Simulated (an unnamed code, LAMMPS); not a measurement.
# Glassy 75SiO2-10Al2O3-5Li2O-5CaO-5Cr2O3 (mol %) (130 atoms): cheaper and dearer calculations compared, part 4 of 4

One fixed geometry of glassy 75SiO2-10Al2O3-5Li2O-5CaO-5Cr2O3 (mol %) (130 atoms) is solved on a ladder of settings. A setting counts as converged where the r.m.s. difference of forces stays under 1 % of the r.m.s. force.

unnamed code; Kohn-Sham DFT, PBE, PAW (set soft_2), plane waves.

The cell: 30 Si, 8 Al, 4 Li, 2 Ca, 4 Cr and 82 O. The quench rate of 1000 K/ps far exceeds what a furnace or splat quench reaches. The starting topology of bonds comes from the classical model. Without a Hubbard term or exact exchange, open shells on Cr are likely too delocalised. Only the Γ point is sampled in the main run, in a cell whose shortest periodic width is 12 Å.

So far. Step 9 (Cutoff 250 eV): Forces differ from the reference by 201 meV/Å r.m.s., 22 % of their size, far over a tolerance of 1 %; the energy by +1237 meV/atom, the pressure by +1.9 GPa and the gap by -0.018 eV. The setting is coarser than the default on purpose. Step 10 (Another setting: scf.mixing.algorithm = "anderson" and …): Forces differ from the reference by 30 meV/Å r.m.s., 3.3 % of their size; the energy by +7.1 meV/atom, the pressure by -0.021 GPa and the gap by -0.060 eV.

### Step 13. Distances and neighbours

These statistics describe the geometry on which the runs were made.

Density 2.72 g/cm³, 12.63 Å³ an atom.

Pair distribution functions g(r), in bins of 0.2 Å:

```csv
r (Å),total,O-O,O-Si,O-Al,O-Cr,O-Li,O-Ca
1.50,1.42,0.00,4.86,0.00,0.00,0.00,0.00
1.70,2.73,0.00,7.45,7.32,0.00,0.00,0.00
1.90,0.47,0.00,0.00,2.33,4.67,2.69,0.00
2.10,0.29,0.00,0.00,0.70,4.21,1.88,0.00
2.30,0.18,0.03,0.00,0.39,0.77,1.14,2.98
2.50,1.06,2.35,0.00,0.00,0.31,1.00,3.31
2.70,1.55,3.58,0.00,0.42,0.53,0.56,0.52
2.90,0.76,1.00,0.16,0.12,0.00,0.94,0.45
3.10,0.98,0.95,0.41,0.71,0.00,0.81,0.40
3.30,0.96,0.81,0.68,0.81,0.74,1.26,0.35
3.50,1.01,0.62,1.44,1.55,1.11,1.32,0.64
3.70,0.88,0.71,1.23,1.52,0.90,0.58,0.86
3.90,1.05,0.64,1.56,1.56,1.59,1.07,1.07
4.10,1.11,0.67,1.82,1.30,1.06,0.83,1.42
4.30,1.08,0.67,1.40,1.51,2.04,1.71,1.09
4.50,1.00,1.06,0.89,0.98,1.47,1.38,0.58
4.70,1.02,1.20,0.81,0.91,0.64,0.98,1.44
4.90,1.06,1.39,0.70,0.58,0.50,0.82,1.85
5.10,1.05,1.50,0.73,0.54,0.69,1.08,0.76
5.30,1.02,1.14,0.82,0.85,0.56,0.92,1.29
5.50,0.97,1.05,0.89,0.65,1.19,0.92,1.05
5.70,0.96,0.86,1.03,1.11,1.11,0.73,0.62
```

Bonds by pair of elements; cutoffs follow the first minimum of g(r), held within bounds set by covalent radii, and pairs that aren't listed don't count as bonded:

```csv
pair A-B,cutoff (Å),bonds,mean length (Å),spread (Å),shortest (Å),B about A,A about B
O-Si,2.08,120,1.61,0.036,1.53,1.46,4
O-Al,2.48,35,1.81,0.149,1.66,0.427,4.38
O-Cr,2.43,20,2.04,0.098,1.93,0.244,5
O-Li,2.27,10,2.02,0.097,1.91,0.122,2.5
O-Ca,2.83,10,2.44,0.13,2.30,0.122,5
```

The cutoff for O-Li falls short of the minimum of g(r), so counts run low and odd coordinations can be artefacts.

How many atoms have how many bonded neighbours:

```csv
element,mean,2,3,4,5,6
Al,4.38,0,0,6,1,1
Ca,5,0,0,0,2,0
Cr,5,0,0,0,4,0
Li,2.5,2,2,0,0,0
O,2.38,52,29,1,0,0
Si,4,0,0,30,0,0
```

Bond angles, per cent of each kind in bins of 5°:

```csv
angle (°),O-Si-O,O-Al-O,Si-O-Si,O-Cr-O,Al-O-Si
65–70,0.0,0.0,0.0,2.5,0.0
70–75,0.0,1.6,0.0,2.5,0.0
75–80,0.0,3.3,0.0,2.5,0.0
80–85,0.0,6.6,0.0,7.5,0.0
85–90,0.0,6.6,0.0,25.0,5.9
90–95,0.6,8.2,0.0,15.0,0.0
95–100,5.6,16.4,0.0,2.5,2.9
100–105,18.3,13.1,0.0,7.5,2.9
105–110,32.8,6.6,0.0,2.5,0.0
110–115,26.1,14.8,0.0,7.5,5.9
115–120,11.1,3.3,0.0,2.5,5.9
120–125,3.3,6.6,0.0,0.0,11.8
125–130,1.7,0.0,7.5,0.0,14.7
130–135,0.6,1.6,10.0,0.0,11.8
135–140,0.0,1.6,12.5,2.5,11.8
140–145,0.0,3.3,17.5,0.0,17.6
145–150,0.0,0.0,20.0,2.5,0.0
150–155,0.0,0.0,20.0,12.5,2.9
155–160,0.0,3.3,0.0,2.5,2.9
160–165,0.0,1.6,2.5,0.0,2.9
165–170,0.0,1.6,2.5,2.5,0.0
170–175,0.0,0.0,2.5,0.0,0.0
175–180,0.0,0.0,5.0,0.0,0.0
```

Bond angles (no mean is given where the spread exceeds 20°):

```csv
angle,count,mean (°),spread (°)
O-Si-O,180,109,6.4
O-Al-O,61,-,-
Si-O-Si,40,146,12.3
O-Cr-O,40,-,-
Al-O-Si,34,129,17.1
```

Oxygen atoms by the number of network formers (Si, P, Ge, B, Al, As, Ga) bound to them:

```csv
network formers bound to O,O atoms,per cent
0,0,0
1,14,17.1
2,63,76.8
3,5,6.1
```

Network units: each former by its oxygen neighbours and how many of them bridge to another former:

```csv
former,O neighbours,bridging O,atoms
Si,4,2,1
Si,4,3,11
Si,4,4,18
Al,4,3,1
Al,4,4,5
Al,5,5,1
Al,6,6,1
```

Bond length by coordination (bonds to H left out):

```csv
element,coordination,atoms,mean bond length (Å)
Al,4,6,1.75
Al,5,1,1.89
Al,6,1,2.00
Li,2,2,2.05
Li,3,2,1.99
O,2,52,1.64
O,3,29,1.87
O,4,1,2.09
```

Rings of the network by King's shortest-path rule, up to 12 atoms, one path for each pair of neighbours; H, halogens, alkali and alkaline-earth atoms are left out, and the last column divides by all other atoms, bonded or not:

```csv
ring size (atoms),rings,per network atom
4,6,0.048
6,13,0.105
8,22,0.177
10,30,0.242
12,31,0.25
```

First main peaks of g(r), for some of the pairs, lie near 2.6 Å (O-O), 1.6 Å (O-Si), 1.8 Å (O-Al), 2.0 Å (O-Cr), 2.0 Å (O-Li) and 2.4 Å (O-Ca). The O-Si-O angle averages 109° with a spread of 6°. Counting bonds to Si and Al alone, not to Cr, 77 % of the oxygens join two of these atoms and 17 % one; 6 % join three. The commonest Si unit has 4 oxygens, 4 of them shared with other formers (18 of 30 atoms). Rings of 12 atoms are the most common (30 % of those counted); sizes run from 4 to 12, where the search stops.

Local excerpt of 11 atoms (numbers count through the whole input) about O110, which bears the longest force; x, y, z are measured from there.

```csv
atom,x,y,z,distance (Å),bonds,Löwdin charge (e),moment (μB),Fx,Fy,Fz (eV/Å)
O110,0.00,0.00,0.00,0.00,2,-0.79,-0.02,-3.09,0.65,-1.08
Si2,1.33,0.03,0.88,1.60,4,1.68,0.00,0.37,-0.61,1.17
Cr46,-1.79,0.77,-0.13,1.95,5,1.35,2.37,1.58,-0.32,-0.76
O80,1.25,-1.34,1.79,2.56,2,-0.81,0.00,0.80,-0.17,0.85
O105,1.04,1.23,2.03,2.59,3,-0.81,0.00,-1.13,0.87,-1.12
O72,-1.11,1.88,-1.59,2.70,2,-0.79,0.02,-1.75,-0.15,1.94
O65,2.72,0.26,0.28,2.74,2,-0.93,-0.01,2.24,0.44,-1.01
O102,-2.60,-0.97,0.59,2.84,4,-0.84,-0.03,0.42,-0.15,0.37
Ca44,-1.30,-2.56,-0.74,2.97,5,1.81,0.00,0.43,-0.08,0.22
O128,0.90,-2.28,-1.85,3.07,3,-0.89,0.00,-0.96,-0.47,0.83
O101,0.40,0.18,-3.04,3.07,2,-0.79,0.00,-0.13,-0.57,-0.24
```

The column of bonds counts only the pairs O-Si within 2.08 Å, O-Al within 2.48 Å, O-Cr within 2.43 Å, O-Li within 2.27 Å, O-Ca within 2.83 Å; other neighbours, such as metal atoms beside each other in a compound, aren't counted, and periodic images can show an atom twice.

### Step 14. What came out

| Property | Result |
| --- | --- |
| free energy per atom | -676.9010 eV/atom |
| pressure | 6.565 GPa |
| r.m.s. force component | 0.9249 eV/Å |
| gap (highest filled to lowest empty level) | 0.2087 eV |
| wall time of the 8 DFT runs | 11 min |

**Reading.** Tightening the reference moves its forces by 0.070 % with a cutoff of 600 eV and 0.17 % with the k-mesh 2×2×2, within the tolerance. Of the other numerical variants, cutoff 250 eV (22 %) lies over 1 %. Scf.mixing.algorithm = "anderson" and scf.mixing.beta = 0.3 (3.3 %) can't be judged, since the magnetic state or the way of reaching it differed too. Dispersion D3(BJ)+ATM (0.82 %) is in doubt, since the dispersion model switches parameters near this geometry. Among the changes of functional, dispersion, potentials or spin set against this reference that can be judged, functional LDA moves the forces most, by 169 meV/Å r.m.s. (18 %). Left aside here: dispersion D3(BJ)+ATM (7.6 meV/Å).

Between filled and empty levels lie 0.209 eV (at Γ alone); a semilocal functional tends to put such gaps too low. In a disordered cell it changes from sample to sample, and tail or defect levels can set it. The cell holds a total moment of 12.0 μB; no search proves this magnetic order the lowest.

Caveats: In the spin-polarised runs the search for a state of lower energy was switched off. The geometry was minimised with a classical potential after classical dynamics and isn't relaxed at this level: its force components are 0.92 eV/Å r.m.s. The run was spin polarised, started with 4 parallel moments, ending at 12.0 μB in the cell; that starting order needn't be the real material's, and it bears on forces, charges and levels. With open d shells in the cell, the gap can be one between d levels of these ions, not the gap of the host. The pressure of 6.6 GPa belongs to a cell and atoms that aren't relaxed at this level.

Measured cost of this study's runs, whether or not they are used above (Li2CaAl4Cr2Si15O41, 130 atoms), on shared hosts:

| program | run | level | k-mesh | cutoff | hardware | runs | wall time |
| --- | --- | --- | --- | --- | --- | --- | --- |
| unnamed code | SCF and DOS | PBE, spin-polarised | 1×1×1 | 420 eV | 8 threads of Intel Xeon Platinum 8559C (Emerald Rapids) | 2 | 34 s to 2.8 min each |
| unnamed code | SCF and DOS | PBE, spin-polarised | 1×1×1 | 600 eV | 8 threads of Intel Xeon Platinum 8559C (Emerald Rapids) | 1 | 52 s |
| unnamed code | SCF and DOS | RPBE, spin-polarised | 1×1×1 | 420 eV | 8 threads of Intel Xeon Platinum 8559C (Emerald Rapids) | 1 | 43 s |
| unnamed code | SCF and DOS | LDA, spin-polarised | 1×1×1 | 420 eV | 8 threads of Intel Xeon Platinum 8559C (Emerald Rapids) | 1 | 35 s |
| unnamed code | SCF and DOS | PBE, spin-polarised | 2×2×2 | 420 eV | 8 threads of Intel Xeon Platinum 8559C (Emerald Rapids) | 1 | 4.7 min |
| unnamed code | SCF and DOS | PBE+D3(BJ), spin-polarised | 1×1×1 | 420 eV | 8 threads of Intel Xeon Platinum 8559C (Emerald Rapids) | 1 | 34 s |
| unnamed code | SCF and DOS (altered settings) | PBE, spin-polarised | 1×1×1 | 250 eV | 8 threads of Intel Xeon Platinum 8559C (Emerald Rapids) | 1 | 19 s |

[Logs are printed without paths, hosts, clocks, repeated set-up lines and the standing remarks that a program may print on its own settings, such as how far it seeks lower states.]

[Hosts, paths, dates, database ids (printed as entryN), source tags and the programs' standing remarks are cut or masked in the printed files.]
